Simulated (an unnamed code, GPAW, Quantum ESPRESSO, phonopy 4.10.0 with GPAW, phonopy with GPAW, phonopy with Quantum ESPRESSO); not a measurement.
# YAlS3 (Pm-3m): converging finite-displacement phonons, part 2 of 3

Wanted: convergence of finite-displacement phonons of YAlS3 (Pm-3m).

Quantum ESPRESSO 7.5; DFT PBE, scalar-relativistic, plane waves, JTH PAW pseudopotentials (first level; the others are named where they enter).

So far, highest optical zone-centre mode (no LO-TO term) (cm⁻¹): step 5 (force constants by phonopy, Quantum ESPRESSO PBE (own cell)) 441; step 7 (from forces to phonons, shift 0.02 Å, PBE, phonopy 4.10.0 with GPAW) 443.

The structure was built from a prototype and need not be the compound's stable phase.

### 8. Side by side: Quantum ESPRESSO PBE JTH PAW 40 (own cell) and GPAW PBE 500, shift 0.02 A

Modes are matched by rank at each shared wavevector, so modes of unlike symmetry can be paired where their order differs.

Numbers from this step:

| Quantity | Value |
| --- | --- |
| root-mean-square difference | 2.01 cm⁻¹ |
| largest difference | 2.56 cm⁻¹ |

Mode numbers are those of the first run; the acoustic modes at Γ are left out. Frequencies side by side, by row:

```csv
q (reciprocal lattice),mode,Quantum ESPRESSO PBE JTH PAW 40 (own cell) (cm⁻¹),"GPAW PBE 500, shift 0.02 A (cm⁻¹)"
0 0 0,1,-160.9,-163.5
0 0 0,2,-160.9,-163.5
0 0 0,3,-160.9,-163.5
0 0 0,4,-158.3,-160.5
0 0 0,5,-158.3,-160.5
0 0 0,6,-158.3,-160.5
0 0 0,10,113.1,111.6
0 0 0,11,113.1,111.6
0 0 0,12,113.1,111.6
0 0 0,13,440.9,442.6
0 0 0,14,440.9,442.6
0 0 0,15,440.9,442.6
```

The largest difference on the solved modes is 2.6 cm⁻¹, 0.58 % of the first level's highest frequency.

### 9. Forces on displaced atoms, shift 0.001 Å

Input file forces.py:

```python
import os
import numpy as np
from ase.io import read, write
from gpaw import GPAW, PW, FermiDirac
from glob import glob
from ase.parallel import parprint, world

def calculator(label):
    return GPAW(mode=PW(500), xc='PBE', kpts={'size': (8, 8, 8), 'gamma': True}, occupations=FermiDirac(0.1),
                convergence={'forces': 1e-4, 'density': 1e-7}, maxiter=200, txt=label + '.txt')

forces = []
for name in sorted(glob('POSCAR-*')):
    atoms = read(name, format='vasp')
    atoms.calc = calculator(name.replace('POSCAR', 'disp'))
    forces.append(atoms.get_forces())
    parprint(name, 'energy', round(atoms.get_potential_energy(), 6), 'eV  largest force', round(float(abs(forces[-1]).max()), 5), 'eV/A', flush=True)
if world.rank == 0:
    np.save('forces.npy', np.array(forces))
```

Input file POSCAR:

```
Y  Al S 
 1.0000000000000000
     4.6245178999999998    0.0000000000000000    0.0000000000000000
     0.0000000000000000    4.6245178999999998    0.0000000000000000
     0.0000000000000000    0.0000000000000000    4.6245178999999998
 Y   Al  S  
   1   1   3
Direct
  0.0000000000000000  0.0000000000000000  0.0000000000000000
  0.5000000000000000  0.5000000000000000  0.5000000000000000
  0.5000000000000000  0.5000000000000000  0.0000000000000000
  0.5000000000000000  0.0000000000000000  0.5000000000000000
  0.0000000000000000  0.5000000000000000  0.5000000000000000
```

Input file displace.py:

```python
import phonopy
from phonopy.interface.calculator import read_crystal_structure, write_supercells_with_displacements

cell, info = read_crystal_structure('POSCAR', interface_mode='vasp')
ph = phonopy.Phonopy(cell, supercell_matrix=[1, 1, 1], primitive_matrix='P')
ph.generate_displacements(distance=0.001)
write_supercells_with_displacements('vasp', ph.supercell, ph.supercells_with_displacements)
ph.save('phonopy_disp.yaml')
print(len(ph.supercells_with_displacements), 'displaced supercells of', len(ph.supercell), 'atoms')
```

On the command line:

```sh
$ python displace.py
$ mpirun -n 4 gpaw python forces.py
```

Output:

```text
POSCAR-001 energy -26.127028 eV  largest force 0.00342 eV/A
POSCAR-002 energy -26.127022 eV  largest force 0.0095 eV/A
POSCAR-003 energy -26.127023 eV  largest force 0.01024 eV/A
```

Hardware: 4 MPI ranks of Arm Neoverse V1, shared host.

The largest force components lie between 0.0034 and 0.010 eV/Å; forces this small want a tight SCF.

### 10. Force constants by phonopy, shift 0.001 Å

Input file phonons.py:

```python
import numpy as np
import phonopy

ph = phonopy.load('phonopy_disp.yaml', produce_fc=False, is_nac=False)
f = np.load('forces.npy')
ph.forces = f - f.mean(axis=1, keepdims=True)
ph.produce_force_constants()
ph.symmetrize_force_constants()
ph.run_qpoints([[0, 0, 0]])
print('THz', np.round(ph.qpoints.frequencies[0], 3))
ph.set_irreps([0, 0, 0], degeneracy_tolerance=0.05)
ph.show_irreps()
```

On the command line:

```sh
$ python phonons.py
```

Output:

```text
THz [-4.902 -4.902 -4.902 -4.813 -4.813 -4.813 -0.    -0.     0.     3.343
  3.343  3.343 13.26  13.26  13.26 ]

-------------------------------
  Irreducible representations
-------------------------------
q-point: [0. 0. 0.]
Point group: m-3m
Point group at q-point: m-3m

Original rotation matrices:

     1         2         3         4         5         6
 --------  --------  --------  --------  --------  --------
  1  0  0  -1  0  0   0 -1  0   0  1  0  -1  0  0   1  0  0
  0  1  0   0 -1  0   1  0  0  -1  0  0   0 -1  0   0  1  0
  0  0  1   0  0 -1   0  0  1   0  0 -1   0  0  1   0  0 -1

     7         8         9        10        11        12
 --------  --------  --------  --------  --------  --------
[...]
13        14        15        16        17        18
 --------  --------  --------  --------  --------  --------
[...]
37        38        39        40        41        42
[...]
43        44        45        46        47        48
[...]
Transformation matrix:

 1.000  0.000  0.000
 0.000  1.000  0.000
[...]
C2        sgd       C3        S6        C4        S4
[...]
C3        S6        C2        sgd       C3        S6
[...]
C4        S4        C3        S6        C4        S4
[...]
C3        S6        C2        sgd       C3        S6
 --------  --------  --------  --------  --------  --------
[...]
C2        sgd       C3        S6        C4        S4
 --------  --------  --------  --------  --------  --------
[...]
0  0 -1   0  0  1   0  0 -1   0  0  1   0  0 -1   0  0  1
  0 -1  0   0  1  0  -1  0  0   1  0  0   0  1  0   0 -1  0

Character table:

  1 (  -4.902): T2u
    ( 3,   0.0) ( 3, 180.0) ( 1, 180.0) ( 1,   0.0) ( 1, 180.0) ( 1,   0.0)
    ( 1, 180.0) ( 1,   0.0) ( 1, 180.0) ( 1,   0.0) ( 1,   0.0) ( 1, 180.0)
    ( 1, 180.0) ( 1,   0.0) ( 1,   0.0) ( 1, 180.0) ( 0,   0.0) ( 0,   0.0)
[...]
4 (  -4.813): T1u
[...]
7 (   0.000): T1u
[...]
10 (   3.343): T1u
[...]
13 (  13.260): T1u
[...]
( 0,   0.0) ( 0,   0.0) ( 1, 180.0) ( 1,   0.0) ( 0,   0.0) ( 0,   0.0)
    ( 1, 180.0) ( 1,   0.0) ( 0,   0.0) ( 0,   0.0) ( 1,   0.0) ( 1, 180.0)
```

The highest optical mode goes from 440.9 cm⁻¹ in the first run to 442.3 cm⁻¹ in the same cell.

### 11. Side by side: Quantum ESPRESSO PBE JTH PAW 40 (own cell) and GPAW PBE 500, shift 0.001 A

Modes are paired by rank here, not by symmetry.

Worked out from the results:

| Property | Result |
| --- | --- |
| largest difference | 2.58 cm⁻¹ |

Mode numbers are those of the first run; the acoustic modes at Γ are left out. Frequencies side by side, by row:

```csv
q (reciprocal lattice),mode,Quantum ESPRESSO PBE JTH PAW 40 (own cell) (cm⁻¹),"GPAW PBE 500, shift 0.001 A (cm⁻¹)"
0 0 0,1,-160.9,-163.5
0 0 0,2,-160.9,-163.5
0 0 0,3,-160.9,-163.5
0 0 0,4,-158.3,-160.6
0 0 0,5,-158.3,-160.6
0 0 0,6,-158.3,-160.6
0 0 0,10,113.1,111.5
0 0 0,11,113.1,111.5
0 0 0,12,113.1,111.5
0 0 0,13,440.9,442.3
0 0 0,14,440.9,442.3
0 0 0,15,440.9,442.3
```

The largest difference on the solved modes is 2.6 cm⁻¹, 0.59 % of the first level's highest frequency.

### 12. Forces on displaced atoms, shift 0.005 Å

forces.py is that of step 9.

POSCAR is that of step 9.

displace.py: that of step 9 with these lines changed.

```diff
@@ -5,3 +5,3 @@
 ph = phonopy.Phonopy(cell, supercell_matrix=[1, 1, 1], primitive_matrix='P')
-ph.generate_displacements(distance=0.001)
+ph.generate_displacements(distance=0.005)
 write_supercells_with_displacements('vasp', ph.supercell, ph.supercells_with_displacements)
```

On the command line:

```sh
$ python displace.py
$ mpirun -n 4 gpaw python forces.py
```

Output:

```text
POSCAR-001 energy -26.127069 eV  largest force 0.01709 eV/A
POSCAR-002 energy -26.126931 eV  largest force 0.04748 eV/A
POSCAR-003 energy -26.126949 eV  largest force 0.05122 eV/A
```

Hardware: 4 MPI ranks.

The largest force components lie between 0.017 and 0.051 eV/Å.

### 13. Force constants by phonopy, shift 0.005 Å

phonons.py is that of step 10.

On the command line:

```sh
$ python phonons.py
```

Output:

```text
THz [-4.901 -4.901 -4.901 -4.813 -4.813 -4.813  0.     0.     0.     3.343
  3.343  3.343 13.26  13.26  13.26 ]

-------------------------------
  Irreducible representations
-------------------------------
q-point: [0. 0. 0.]
Point group: m-3m
Point group at q-point: m-3m

Original rotation matrices:

     1         2         3         4         5         6
 --------  --------  --------  --------  --------  --------
  1  0  0  -1  0  0   0 -1  0   0  1  0  -1  0  0   1  0  0
  0  1  0   0 -1  0   1  0  0  -1  0  0   0 -1  0   0  1  0
  0  0  1   0  0 -1   0  0  1   0  0 -1   0  0  1   0  0 -1

     7         8         9        10        11        12
 --------  --------  --------  --------  --------  --------
[...]
13        14        15        16        17        18
 --------  --------  --------  --------  --------  --------
[...]
37        38        39        40        41        42
[...]
43        44        45        46        47        48
[...]
Transformation matrix:

 1.000  0.000  0.000
 0.000  1.000  0.000
[...]
C2        sgd       C3        S6        C4        S4
[...]
C3        S6        C2        sgd       C3        S6
[...]
C4        S4        C3        S6        C4        S4
[...]
C3        S6        C2        sgd       C3        S6
 --------  --------  --------  --------  --------  --------
[...]
C2        sgd       C3        S6        C4        S4
 --------  --------  --------  --------  --------  --------
[...]
0  0 -1   0  0  1   0  0 -1   0  0  1   0  0 -1   0  0  1
  0 -1  0   0  1  0  -1  0  0   1  0  0   0  1  0   0 -1  0

Character table:

  1 (  -4.901): T2u
    ( 3,   0.0) ( 3, 180.0) ( 1, 180.0) ( 1,   0.0) ( 1, 180.0) ( 1,   0.0)
    ( 1, 180.0) ( 1,   0.0) ( 1, 180.0) ( 1,   0.0) ( 1,   0.0) ( 1, 180.0)
    ( 1, 180.0) ( 1,   0.0) ( 1,   0.0) ( 1, 180.0) ( 0,   0.0) ( 0,   0.0)
[...]
4 (  -4.813): T1u
[...]
7 (  -0.000): T1u
[...]
10 (   3.343): T1u
[...]
13 (  13.260): T1u
[...]
( 0,   0.0) ( 0,   0.0) ( 1, 180.0) ( 1,   0.0) ( 0,   0.0) ( 0,   0.0)
    ( 1, 180.0) ( 1,   0.0) ( 0,   0.0) ( 0,   0.0) ( 1,   0.0) ( 1, 180.0)
```

The highest optical mode goes from 440.9 cm⁻¹ in the first run to 442.3 cm⁻¹ in the same cell.

### 14. The two compared: Quantum ESPRESSO PBE JTH PAW 40 (own cell) and GPAW PBE 500, shift 0.005 A

Modes are paired by rank here, not by symmetry.

Numbers from this step:

```yaml
root_mean_square_difference: 2 cm⁻¹
largest_difference: 2.56 cm⁻¹
```

Mode numbers are those of the first run; the acoustic modes at Γ are left out. Frequencies side by side, by row:

```csv
q (reciprocal lattice),mode,Quantum ESPRESSO PBE JTH PAW 40 (own cell) (cm⁻¹),"GPAW PBE 500, shift 0.005 A (cm⁻¹)"
0 0 0,1,-160.9,-163.5
0 0 0,2,-160.9,-163.5
0 0 0,3,-160.9,-163.5
0 0 0,4,-158.3,-160.5
0 0 0,5,-158.3,-160.5
0 0 0,6,-158.3,-160.5
0 0 0,10,113.1,111.5
0 0 0,11,113.1,111.5
0 0 0,12,113.1,111.5
0 0 0,13,440.9,442.3
0 0 0,14,440.9,442.3
0 0 0,15,440.9,442.3
```

The largest difference on the solved modes is 2.6 cm⁻¹, 0.58 % of the first level's highest frequency.

### 15. Forces on displaced atoms, shift 0.05 Å

forces.py is that of step 12.

POSCAR is that of step 12.

displace.py: that of step 12 with these lines changed.

```diff
@@ -5,3 +5,3 @@
 ph = phonopy.Phonopy(cell, supercell_matrix=[1, 1, 1], primitive_matrix='P')
-ph.generate_displacements(distance=0.005)
+ph.generate_displacements(distance=0.05)
 write_supercells_with_displacements('vasp', ph.supercell, ph.supercells_with_displacements)
```

On the command line:

```sh
$ python displace.py
$ mpirun -n 4 gpaw python forces.py
```

Output:

```text
POSCAR-001 energy -26.131291 eV  largest force 0.16966 eV/A
POSCAR-002 energy -26.117476 eV  largest force 0.48073 eV/A
POSCAR-003 energy -26.119273 eV  largest force 0.51399 eV/A
```

The largest force components lie between 0.17 and 0.51 eV/Å.

### 16. From forces to phonons, shift 0.05 Å

phonons.py is that of step 13.

On the command line:

```sh
$ python phonons.py
```

Output:

```text
THz [-4.9   -4.9   -4.9   -4.8   -4.8   -4.8   -0.    -0.     0.     3.365
  3.365  3.365 13.31  13.31  13.31 ]

-------------------------------
  Irreducible representations
-------------------------------
q-point: [0. 0. 0.]
Point group: m-3m
Point group at q-point: m-3m

Original rotation matrices:

     1         2         3         4         5         6
 --------  --------  --------  --------  --------  --------
  1  0  0  -1  0  0   0 -1  0   0  1  0  -1  0  0   1  0  0
  0  1  0   0 -1  0   1  0  0  -1  0  0   0 -1  0   0  1  0
  0  0  1   0  0 -1   0  0  1   0  0 -1   0  0  1   0  0 -1

     7         8         9        10        11        12
 --------  --------  --------  --------  --------  --------
[...]
13        14        15        16        17        18
 --------  --------  --------  --------  --------  --------
[...]
37        38        39        40        41        42
[...]
43        44        45        46        47        48
[...]
Transformation matrix:

 1.000  0.000  0.000
 0.000  1.000  0.000
[...]
C2        sgd       C3        S6        C4        S4
[...]
C3        S6        C2        sgd       C3        S6
[...]
C4        S4        C3        S6        C4        S4
[...]
C3        S6        C2        sgd       C3        S6
 --------  --------  --------  --------  --------  --------
[...]
C2        sgd       C3        S6        C4        S4
 --------  --------  --------  --------  --------  --------
[...]
0  0 -1   0  0  1   0  0 -1   0  0  1   0  0 -1   0  0  1
  0 -1  0   0  1  0  -1  0  0   1  0  0   0  1  0   0 -1  0

Character table:

  1 (  -4.900): T2u
    ( 3,   0.0) ( 3, 180.0) ( 1, 180.0) ( 1,   0.0) ( 1, 180.0) ( 1,   0.0)
    ( 1, 180.0) ( 1,   0.0) ( 1, 180.0) ( 1,   0.0) ( 1,   0.0) ( 1, 180.0)
    ( 1, 180.0) ( 1,   0.0) ( 1,   0.0) ( 1, 180.0) ( 0,   0.0) ( 0,   0.0)
[...]
4 (  -4.800): T1u
[...]
7 (  -0.000): T1u
[...]
10 (   3.365): T1u
[...]
13 (  13.310): T1u
[...]
( 0,   0.0) ( 0,   0.0) ( 1, 180.0) ( 1,   0.0) ( 0,   0.0) ( 0,   0.0)
    ( 1, 180.0) ( 1,   0.0) ( 0,   0.0) ( 0,   0.0) ( 1,   0.0) ( 1, 180.0)
```

The highest optical mode goes from 441 cm⁻¹ in the first run to 444 cm⁻¹ in the same cell.

### 17. Side by side: Quantum ESPRESSO PBE JTH PAW 40 (own cell) and GPAW PBE 500, shift 0.05 A

Numbers from this step:

```
root-mean-square difference : 2.22 cm⁻¹
largest difference          : 3.07 cm⁻¹
```

Optical modes, paired by symmetry label. Frequencies side by side, by row:

```csv
q (reciprocal lattice),mode,Quantum ESPRESSO PBE JTH PAW 40 (own cell) (cm⁻¹),"GPAW PBE 500, shift 0.05 A (cm⁻¹)"
0 0 0,1,-160.9,-163.5
0 0 0,2,-160.9,-163.5
0 0 0,3,-160.9,-163.5
0 0 0,4,-158.3,-160.1
0 0 0,5,-158.3,-160.1
0 0 0,6,-158.3,-160.1
0 0 0,10,113.1,112.2
0 0 0,11,113.1,112.2
0 0 0,12,113.1,112.2
0 0 0,13,440.9,444
0 0 0,14,440.9,444
0 0 0,15,440.9,444
```

The largest difference on the solved modes is 3.1 cm⁻¹, 0.70 % of the first level's highest frequency, on a mode that goes from 441 to 444 cm⁻¹.

### 18. Displaced cells, shift 0.1 Å

forces.py is that of step 15.

POSCAR is that of step 15.

displace.py: that of step 15 with these lines changed.

```diff
@@ -5,3 +5,3 @@
 ph = phonopy.Phonopy(cell, supercell_matrix=[1, 1, 1], primitive_matrix='P')
-ph.generate_displacements(distance=0.05)
+ph.generate_displacements(distance=0.1)
 write_supercells_with_displacements('vasp', ph.supercell, ph.supercells_with_displacements)
```

On the command line:

```sh
$ python displace.py
$ mpirun -n 4 gpaw python forces.py
```

Output:

```text
POSCAR-001 energy -26.143904 eV  largest force 0.33204 eV/A
POSCAR-002 energy -26.087858 eV  largest force 0.99734 eV/A
POSCAR-003 energy -26.095829 eV  largest force 1.03895 eV/A
```

The largest force components lie between 0.33 and 1.0 eV/Å.

### 19. Force constants by phonopy, shift 0.1 Å

phonons.py is that of step 16.

On the command line:

```sh
$ python phonons.py
```

Output:

```text
THz [-4.897 -4.897 -4.897 -4.759 -4.759 -4.759 -0.    -0.     0.     3.43
  3.43   3.43  13.459 13.459 13.459]

-------------------------------
  Irreducible representations
-------------------------------
q-point: [0. 0. 0.]
Point group: m-3m
Point group at q-point: m-3m

Original rotation matrices:

     1         2         3         4         5         6
 --------  --------  --------  --------  --------  --------
  1  0  0  -1  0  0   0 -1  0   0  1  0  -1  0  0   1  0  0
  0  1  0   0 -1  0   1  0  0  -1  0  0   0 -1  0   0  1  0
  0  0  1   0  0 -1   0  0  1   0  0 -1   0  0  1   0  0 -1

     7         8         9        10        11        12
 --------  --------  --------  --------  --------  --------
[...]
13        14        15        16        17        18
 --------  --------  --------  --------  --------  --------
[...]
37        38        39        40        41        42
[...]
43        44        45        46        47        48
[...]
Transformation matrix:

 1.000  0.000  0.000
 0.000  1.000  0.000
[...]
C2        sgd       C3        S6        C4        S4
[...]
C3        S6        C2        sgd       C3        S6
[...]
C4        S4        C3        S6        C4        S4
[...]
C3        S6        C2        sgd       C3        S6
 --------  --------  --------  --------  --------  --------
[...]
C2        sgd       C3        S6        C4        S4
 --------  --------  --------  --------  --------  --------
[...]
0  0 -1   0  0  1   0  0 -1   0  0  1   0  0 -1   0  0  1
  0 -1  0   0  1  0  -1  0  0   1  0  0   0  1  0   0 -1  0

Character table:

  1 (  -4.897): T2u
    ( 3,   0.0) ( 3, 180.0) ( 1, 180.0) ( 1,   0.0) ( 1, 180.0) ( 1,   0.0)
    ( 1, 180.0) ( 1,   0.0) ( 1, 180.0) ( 1,   0.0) ( 1,   0.0) ( 1, 180.0)
    ( 1, 180.0) ( 1,   0.0) ( 1,   0.0) ( 1, 180.0) ( 0,   0.0) ( 0,   0.0)
[...]
4 (  -4.759): T1u
[...]
7 (  -0.000): T1u
[...]
10 (   3.430): T1u
[...]
13 (  13.459): T1u
[...]
( 0,   0.0) ( 0,   0.0) ( 1, 180.0) ( 1,   0.0) ( 0,   0.0) ( 0,   0.0)
    ( 1, 180.0) ( 1,   0.0) ( 0,   0.0) ( 0,   0.0) ( 1,   0.0) ( 1, 180.0)
```

The highest optical mode goes from 441 cm⁻¹ in the first run to 449 cm⁻¹ in the same cell.

### 20. The two compared: Quantum ESPRESSO PBE JTH PAW 40 (own cell) and GPAW PBE 500, shift 0.1 A

Worked out from the results:

```
root-mean-square difference : 4.26 cm⁻¹
largest difference          : 8.06 cm⁻¹
```

Optical modes, paired by symmetry label. Frequencies side by side, by row:

```csv
q (reciprocal lattice),mode,Quantum ESPRESSO PBE JTH PAW 40 (own cell) (cm⁻¹),"GPAW PBE 500, shift 0.1 A (cm⁻¹)"
0 0 0,1,-160.9,-163.3
0 0 0,2,-160.9,-163.3
0 0 0,3,-160.9,-163.3
0 0 0,4,-158.3,-158.7
0 0 0,5,-158.3,-158.7
0 0 0,6,-158.3,-158.7
0 0 0,10,113.1,114.4
0 0 0,11,113.1,114.4
0 0 0,12,113.1,114.4
0 0 0,13,440.9,448.9
0 0 0,14,440.9,448.9
0 0 0,15,440.9,448.9
```

The largest difference on the solved modes is 8.1 cm⁻¹, 1.8 % of the first level's highest frequency, on a mode that goes from 441 to 449 cm⁻¹.

(Part 2 of 3 ends here.)

[Host names and launcher messages were left out of these logs when they were recorded.]

[Logs are printed without paths, hosts, clocks, repeated set-up lines and the standing remarks that a program may print on its own settings, such as how far it seeks lower states.]

[Hosts, paths, dates, database ids (printed as entryN), source tags and the programs' standing remarks are cut or masked in the printed files.]
